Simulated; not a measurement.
# Simulated STM of H-type TaOSe, 2 layers, 3R stacking

What would an STM show on H-type TaOSe, 2 layers, 3R stacking at several biases?

Program: an electronic-structure code. Level of theory: plane-wave DFT, LDA, built-in PAW, in the first sound run; inputs show where later runs differ. Results are calculated unless marked as measured.

Report form: the programs' logs are mostly left out.

### Step 1. The starting structure

The cell holds 6 atoms: 2 Se, 2 Ta and 2 O. Cell: a = 3.247 Å, b = 3.247 Å, c = 49.765 Å, α = 90.0°, β = 90.0°, γ = 120.0°. Vacuum lies along c.

Coordinates:

```cif
data_structure
_symmetry_space_group_name_H-M 'P 1'
_symmetry_Int_Tables_number 1
_cell_length_a 3.2471
_cell_length_b 3.2471
_cell_length_c 49.7646
_cell_angle_alpha 90.000
_cell_angle_beta 90.000
_cell_angle_gamma 120.000
_cell_volume 454.39
loop_
_atom_site_label
_atom_site_type_symbol
_atom_site_fract_x
_atom_site_fract_y
_atom_site_fract_z
_atom_site_occupancy
Se1 Se 0.33333 0.66667 0.40591 1
Ta2 Ta 0.00000 0.00000 0.44634 1
O3 O 0.33333 0.66667 0.46986 1
Se4 Se 0.66667 0.33333 0.53014 1
Ta5 Ta 0.33333 0.66667 0.57057 1
O6 O 0.66667 0.33333 0.59409 1
```

### Step 2. Relaxation

The starting cell is a guess, so the in-plane lattice and the atoms are relaxed first, with the slab cut off from its images along the normal.

input.yaml

```yaml
crystal:
  lattice:
    - [3.24706, 0.0, 0.0]
    - [-1.62353, 2.8120364476, 0.0]
    - [0.0, 0.0, 49.7645723048]
  atoms:
    - { symbol: Se, position: [0.3333333333, 0.6666666667, 0.405911255] }
    - { symbol: Ta, position: [0.0, 0.0, 0.4463410732], spin: 1.0 }
    - { symbol: O, position: [0.3333333333, 0.6666666667, 0.4698580751] }
    - { symbol: Se, position: [0.6666666667, 0.3333333333, 0.5301419249] }
    - { symbol: Ta, position: [0.3333333333, 0.6666666667, 0.5705717431], spin: 1.0 }
    - { symbol: O, position: [0.6666666667, 0.3333333333, 0.594088745] }
  periodic: [true, true, false]
magnetization:
  spin_polarized: true
kpoints:
  mp_grid: { grid: [10, 10, 1] }
hamiltonian:
  xc: lda
scf:
  occupations: { method: fermi_dirac, width: 0.05 }
  convergence: { dr2_threshold: 1.0e-09 }
relax:
  f_tol: 0.015
  max_steps: 90
  cell: {}
output:
  write_potential: true
  write_density: true
  volumetric_format: npy
```

On the command line:

```bash
$ dft run input.yaml --threads 4 --pin off --max-ram 6144MiB --backend cpu --events-out ev --progress --plain --runs-dir out
```

It took 5.6 min on 4 threads of Arm Neoverse N1, shared host; peak memory 1.1 GiB.

Step by step:

```
step  energy less that of the first step (eV)  largest force component (eV/Å)  volume (Å³)
   1                                   0.0000                          3.2154       454.39
   2                                  -1.5790                          1.1656       444.62
   3                                  -1.7487                          0.2590       419.14
   4                                  -1.7826                          0.0496       430.15
   5                                  -1.7830                          0.0402       430.05
   6                                  -1.7846                          0.0581       429.23
   7                                  -1.7847                          0.0113       429.40
  8*                                  -1.7755                          0.0113       429.40
   9                                  -1.7758                          0.0019       428.96
 10*                                  -1.7755                          0.0019       428.96
```

Relaxation steps marked * repeat the geometry before them on a plane-wave basis chosen anew for their cell, so energy and pressure can jump there.

The run keeps the 6 symmetry operations that it works with, so distortions that break them were not tested.

```
cell as run  before  after  change
      a (Å)   3.247  3.155  -2.8 %
      b (Å)   3.247  3.155  -2.8 %
```

The atoms that moved most (Å, along periodic axes as changes of fractional coordinates times the final cell, across vacuum about the mean position):

```
atom     dx     dy      dz  length
 Se1  0.000  0.000   0.472   0.472
  O6  0.000  0.000  -0.456   0.456
 Ta5  0.000  0.000  -0.283   0.283
 Ta2  0.000  0.000   0.252   0.252
  O3  0.000  0.000   0.083   0.083
 Se4  0.000  0.000  -0.067   0.067
```

Final coordinates:

```xyz
6
Lattice="3.1549 0.0000 0.0000 -1.5774 2.7322 0.0000 0.0000 0.0000 49.7646" Properties=species:S:1:pos:R:3
Se    0.0000    1.8215   20.6718
Ta    0.0000    0.0000   22.4635
O     0.0000    1.8215   23.4657
Se    1.5774    0.9107   26.3150
Ta    0.0000    1.8215   28.1109
O     1.5774    0.9107   29.1084
```

Numbers from this step:

- energy at zero smearing: -31246.1418 eV
- total moment: 0.7805 μB
- site moments: 0.01890, 0.1084, 0.04643, 0.02102, 0.1126, 0.04878 μB

Site moment by atom:

```
atom  site moment (μB)
 Se1             0.019
 Ta2             0.108
  O3             0.046
 Se4             0.021
 Ta5             0.113
  O6             0.049
```

The lattice constant a goes from 3.247 to 3.155 Å.

### Step 3. Images and spectra

This step: plane-wave DFT, LDA, built-in PAW; Tersoff-Hamann images.

In the Tersoff-Hamann model the current follows the density of the states between the Fermi level and the bias, at the tip's place. That density is a faint tail, so the mesh is dense, empty bands are added and converged tightly, and narrow windows give the spectrum.

The cell differs from the one that the last finished run ended in (c 49.765 → 25.437 Å).

input.yaml

```yaml
crystal:
  lattice:
    - [3.1548656152, 0.0, 0.0]
    - [-1.5774328076, 2.7321937683, 0.0]
    - [0.0, 0.0, 25.4365770565]
  atoms:
    - { symbol: Se, position: [0.3333333333, 0.6666666667, 0.3341644586], spin: 0.02 }
    - { symbol: Ta, position: [0.0, 0.0, 0.4046046721], spin: 0.11 }
    - { symbol: O, position: [0.3333333333, 0.6666666667, 0.4440048509], spin: 0.05 }
    - { symbol: Se, position: [0.6666666667, 0.3333333333, 0.5560195412], spin: 0.02 }
    - { symbol: Ta, position: [0.3333333333, 0.6666666667, 0.6266233574], spin: 0.11 }
    - { symbol: O, position: [0.6666666667, 0.3333333333, 0.6658355414], spin: 0.05 }
magnetization:
  spin_polarized: true
kpoints:
  mp_grid: { grid: [24, 24, 1] }
hamiltonian:
  xc: lda
scf:
  occupations: { method: fermi_dirac, width: 0.05 }
  convergence: { dr2_threshold: 1.0e-09 }
  n_extra_bands: 13
efield:
  axis: 3
  dipole_correction: true
  ramp_position: 0.97
  ramp_width: 0.06
output:
  band_densities:
    - { e_range: [-0.8, 0] }
    - { e_range: [-2.0, 0] }
    - { e_range: [-3.0, 0] }
    - { e_range: [0, 0.8] }
    - { e_range: [0, 2.0] }
    - { e_range: [0, 3.0] }
    - { e_range: [-3.0, -2.8] }
    - { e_range: [-2.8, -2.6] }
    - { e_range: [-2.6, -2.4] }
    - { e_range: [-2.4, -2.2] }
    - { e_range: [-2.2, -2.0] }
    - { e_range: [-2.0, -1.8] }
    - { e_range: [-1.8, -1.6] }
    - { e_range: [-1.6, -1.4] }
    - { e_range: [-1.4, -1.2] }
    - { e_range: [-1.2, -1.0] }
    - { e_range: [-1.0, -0.8] }
    - { e_range: [-0.8, -0.6] }
    - { e_range: [-0.6, -0.4] }
    - { e_range: [-0.4, -0.2] }
    - { e_range: [-0.2, 0.0] }
    - { e_range: [0.0, 0.2] }
    - { e_range: [0.2, 0.4] }
    - { e_range: [0.4, 0.6] }
    - { e_range: [0.6, 0.8] }
    - { e_range: [0.8, 1.0] }
    - { e_range: [1.0, 1.2] }
    - { e_range: [1.2, 1.4] }
    - { e_range: [1.4, 1.6] }
    - { e_range: [1.6, 1.8] }
    - { e_range: [1.8, 2.0] }
    - { e_range: [2.0, 2.2] }
    - { e_range: [2.2, 2.4] }
    - { e_range: [2.4, 2.6] }
    - { e_range: [2.6, 2.8] }
    - { e_range: [2.8, 3.0] }
  band_residual_tolerance: 0.0001
  dos: { projected: true, e_range: [-5, 4] }
  write_potential: true
  write_density: true
  volumetric_format: npy
```

The job ended after 2.4 min (4 threads; peak memory 1.5 GiB).

This step gave:

```yaml
energy_at_zero_smearing: -31246.1432 eV
total_moment: 0.8291 μB
site_moments: 0.01935, 0.1143, 0.04879, 0.02169, 0.1211, 0.05292 μB
work_function_upper_face: 5.702 eV
work_function_lower_face: 5.397 eV
dipole_along_the_normal: -0.01452 e·Å
decay_constant_at_minus_0p8_v: 1.552 Å⁻¹
decay_constant_at_minus_2_v: 1.572 Å⁻¹
decay_constant_at_minus_3_v: 1.566 Å⁻¹
decay_constant_at_plus_0p8_v: 1.340 Å⁻¹
decay_constant_at_plus_2_v: 1.110 Å⁻¹
decay_constant_at_plus_3_v: 1.155 Å⁻¹
step_between_the_vacuum_levels: 0.3048 eV
```

Tip height over the top atom over a1 and a2. Constant current at the density 2.010e-07 e/Å^3, sample bias -0.8 V.

Ten even steps from '_' (3.96 Å) to '@' (4.06 Å):
```
@@@@@@%%##**++==--::........::--==++**##%%@@@@@@
@@@@%%##**++==--::..........::--==++**##%%@@@@@@
%%%%##**++==--::............::--==++**##%%%%@@@@
%%##**++==--::::....__....::::--==++**##%%%%%%%%
****++==--::::....____....::::--==++****########
++++==--::::....______....::::--==++++**********
====--::::....________....::::--====++++++++++++
----::......__________......::----==============
::::......____________......::::----------------
........______________........::::::::::::::::::
................................................
................................................
........::::::::............________________....
..::::::::::::::::::......__________________....
::----------------::::....________________....::
--==============----::....______________....::--
==++++++++++++====--::....____________....::--==
++**********++++==--::....__________....::--==++
**########****++==--::....________....::--==++**
%%%%%%%%%%##**++==--::....______....::--==++**##
%%@@@@%%%%##**++==--::....____....::--==++**##%%
@@@@@@@@%%##**++==--::..........::--==++**##%%@@
@@@@@@@@%%##**++==--::........::--==++**##%%@@@@
@@@@@@%%%%**++==--::..........::--==++**%%%%@@@@
```
Columns: a1 from 0 to 0.958; rows upwards: a2 from 0 to 0.958.

Tip height over the top atom over a1 and a2. Constant current at the density 2.194e-07 e/Å^3, sample bias -0.8 V, tip polarisation 0.4 along the up spin.

Ten even steps from '0' (3.96 Å) to '9' (4.06 Å):
```
999876543221122345678999
998765433211123345678999
887765432211223456778899
876654322111223456678888
765543221111223455677777
654432211111223445666666
443322111111223344555555
333221111111223334444444
222211111111222233333333
221111111111122222222222
111111111111111111111111
111222222211111111111111
122222222221111000000111
223333333221110000000111
233444433221100000000112
344555443321100000001123
455665544321100000011234
666766654321100000112345
777777654321100001123456
888887654321100011234567
899887654321111112345678
999987654321111123456789
999987654321111234567899
999887643221112234678899
```
Columns: a1 from 0 to 0.958; rows upwards: a2 from 0 to 0.958.

Tip height over the top atom over a1 and a2. Constant current at the density 3.461e-05 e/Å^3, sample bias -2 V.

Ten even steps from '_' (2.37 Å) to '@' (2.62 Å):
```
______....::--====++++++++++++====--::....______
____....::::--======++++++======--::::....______
......::::------============------::::......____
....::::::------==========------::::::..........
::::::--------============--------::::::::::::::
--------------==========------------------------
======----================----==================
==================================++++++++++++++
++++========================++++++************++
++++++==================++++++****##########****
**++++================++++****######%%%%######**
**++++======--======++++****##%%%%%%%%%%%%%%##**
**++====--------====++****##%%%%@@@@@@@@%%%%##**
++++==----------==++++**##%%%%@@@@@@@@@@%%%%##**
++====--------====++**##%%%%@@@@@@@@@@@@%%%%##**
====----::----====++**##%%@@@@@@@@@@@@@@%%##**++
==--::::::::--==++**####%%@@@@@@@@@@@@%%####**++
--::::::::::--==++**##%%%%@@@@@@@@@@%%%%##**++==
::........::--==++**##%%%%@@@@@@@@%%%%##**++==--
..........::--==++**####%%%%%%%%%%####**++==--::
..____....::--==++**####%%%%%%%%####**++==--::..
________..::--==++****##########****++==--::..__
________..::--==++++************++++==--::..____
______....::--====++++******++++====--::....____
```
Columns: a1 from 0 to 0.958; rows upwards: a2 from 0 to 0.958.

Tip height over the top atom over a1 and a2. Constant current at the density 2.947e-07 e/Å^3, sample bias -2 V, tip polarisation 0.4 along the up spin.

Values in Å, 12 rows by 16 columns, each cell a mean:
```
4.028 4.025 4.017 4.010 4.000 3.993 3.986 3.983 3.984 3.988 3.995 4.003 4.013 4.020 4.026 4.029
4.021 4.015 4.006 3.997 3.987 3.980 3.975 3.975 3.978 3.984 3.994 4.003 4.013 4.019 4.024 4.025
4.011 4.003 3.993 3.984 3.975 3.970 3.968 3.970 3.976 3.983 3.994 4.003 4.012 4.016 4.018 4.017
4.000 3.992 3.982 3.974 3.968 3.965 3.966 3.969 3.977 3.985 3.996 4.003 4.010 4.012 4.012 4.008
3.992 3.985 3.976 3.970 3.966 3.966 3.969 3.973 3.982 3.989 3.998 4.003 4.007 4.008 4.005 4.000
3.988 3.983 3.976 3.973 3.972 3.973 3.977 3.982 3.989 3.995 4.001 4.004 4.006 4.005 4.000 3.996
3.990 3.987 3.983 3.982 3.982 3.984 3.988 3.991 3.997 4.000 4.004 4.005 4.005 4.003 3.999 3.996
3.997 3.996 3.995 3.994 3.995 3.997 3.998 4.000 4.002 4.004 4.006 4.006 4.005 4.003 4.001 3.999
4.008 4.008 4.008 4.008 4.007 4.006 4.006 4.006 4.005 4.005 4.005 4.006 4.006 4.006 4.006 4.006
4.018 4.019 4.019 4.017 4.014 4.012 4.008 4.006 4.004 4.003 4.004 4.004 4.007 4.009 4.013 4.015
4.026 4.026 4.024 4.021 4.015 4.011 4.005 4.001 3.999 3.999 4.001 4.004 4.009 4.014 4.020 4.024
4.030 4.029 4.024 4.018 4.010 4.004 3.997 3.993 3.992 3.993 3.997 4.003 4.011 4.018 4.025 4.028
```
Columns: a1 from 0 to 0.958; rows upwards: a2 from 0 to 0.958.

Density over a1 and a2. Constant height 4 Å over the top atom, sample bias -0.8 V, tip polarisation 0.4 along the up spin.

Ten even steps from '_' (1.93 × 1e-7 e/Å³) to '@' (2.64 × 1e-7 e/Å³):
```
@@@@@@%%##**++==--::........::--==++**##%%@@@@@@
@@@@%%##**++==--::::......::::--==++**##%%@@@@@@
%%%%##**++==----::........::----==++**##%%%%@@@@
####**++====--::::......::::--====++**####%%%%%%
****++====--::::........::::--====++****########
++++==----::::..........::::----==++++**********
====----::::............::::----====++++++++++++
----::::::..............::::::------==========--
::::::....................::::::----------------
::..........................::::::::::::::::::::
................................................
........::::::::::..............................
....::::::::::::::::........________________....
::::::----------::::::....__________________....
::------====------::::....________________....::
--==============----::....______________....::--
==++++++++++++==----::....____________....::----
++**********++++==--::....__________....::--==++
**########****++==--::....________....::--==++**
##%%%%%%####**++==--::....______....::--==++**##
%%@@@@%%%%##**++==--::....____....::--==++**##%%
@@@@@@@@%%##**++==--::..........::--==++**##%%@@
@@@@@@@@%%##**++----::........::----++**##%%@@@@
@@@@@@%%##**++==--::::......::::--==++**##%%@@@@
```
Columns: a1 from 0 to 0.958; rows upwards: a2 from 0 to 0.958.

Local density of states 4 A over the top atom against energy, zero at the Fermi level; values in e/(Å³ eV):

```
energy (eV)  mean over the cell  over O (atom 6)  over Ta (atom 5)
      -2.90              4.0e-8           4.6e-8            3.8e-8
      -2.70              8.6e-8           1.1e-7            7.6e-8
      -2.50              1.0e-6           1.1e-6            9.6e-7
      -2.30              4.7e-7           6.1e-7            3.9e-7
      -2.10              8.6e-7           1.3e-6            6.2e-7
      -1.90              2.5e-7           4.5e-7            1.5e-7
      -1.70              5.5e-8           6.8e-8            5.2e-8
      -1.50              4.0e-8           4.1e-8            4.3e-8
      -1.30              4.5e-8           4.9e-8            4.3e-8
      -1.10              2.4e-8           2.2e-8            2.5e-8
      -0.90              1.2e-8           1.1e-8            1.2e-8
      -0.70              4.7e-9           4.4e-9            4.5e-9
      -0.50              2.6e-8           2.5e-8            1.8e-8
      -0.30              3.6e-7           3.3e-7            3.1e-7
      -0.10              6.2e-7           5.4e-7            5.8e-7
       0.10              3.5e-7           2.9e-7            3.9e-7
       0.30              1.3e-7           1.6e-7            9.3e-8
       0.50              2.3e-7           3.0e-7            1.7e-7
       0.70              3.5e-7           4.1e-7            2.9e-7
       0.90              1.0e-6           1.1e-6            9.7e-7
       1.10              3.0e-6           3.2e-6            2.9e-6
       1.30              2.6e-6           2.8e-6            2.6e-6
       1.50              1.1e-6           1.2e-6            1.1e-6
       1.70              6.1e-7           6.3e-7            6.0e-7
       1.90                   0                0                 0
       2.10             3.9e-12         -2.3e-22          -3.5e-20
       2.30              1.4e-7           1.2e-9            3.7e-7
       2.50              4.9e-7           1.5e-8            1.2e-6
       2.70              2.4e-6           9.7e-7            4.1e-6
       2.90              3.5e-6           2.1e-6            4.9e-6
```

The spin polarisation of the vacuum states at 4 A by energy, zero at the Fermi level:

```
energy (eV)  mean over the cell  over O (atom 6)  over Ta (atom 5)
      -2.90              -0.350           -0.324            -0.369
      -2.70               0.160            0.166             0.155
      -2.50               0.214            0.210             0.218
      -2.30              -0.419           -0.317            -0.515
      -2.10              0.0376           0.0816          -0.00882
      -1.90              -0.452           -0.539            -0.287
      -1.70             -0.0337          -0.0349           -0.0466
      -1.50              -0.177           -0.230            -0.145
      -1.30              0.0550           0.0565            0.0346
      -1.10            -0.00773         -0.00241           -0.0232
      -0.90              -0.387           -0.381            -0.398
      -0.70              -0.138           -0.128            -0.144
      -0.50               0.968            0.970             0.957
      -0.30               0.918            0.920             0.923
      -0.10              -0.195           -0.266           -0.0730
       0.10              -0.749           -0.625            -0.837
       0.30               0.134            0.206            0.0654
       0.50               0.279            0.266             0.338
       0.70              0.0757           0.0324             0.136
       0.90               0.680            0.666             0.696
       1.10               0.281            0.262             0.298
       1.30              -0.615           -0.612            -0.619
       1.50              -0.126           -0.133            -0.120
       1.70                  -1               -1                -1
       1.90                   -                -                 -
       2.10                   1                -                 -
       2.30               0.896            0.881             0.893
       2.50               0.352            0.828             0.293
       2.70               0.394            0.696             0.271
       2.90              -0.285           -0.244            -0.302
```

(Part 1 of 2 ends here.)

[Logs are printed without paths, hosts, clocks, repeated set-up lines and the standing remarks that a program may print on its own settings, such as how far it seeks lower states.]

[Hosts, paths, dates, database ids (printed as entryN), source tags and the programs' standing remarks are cut or masked in the printed files.]
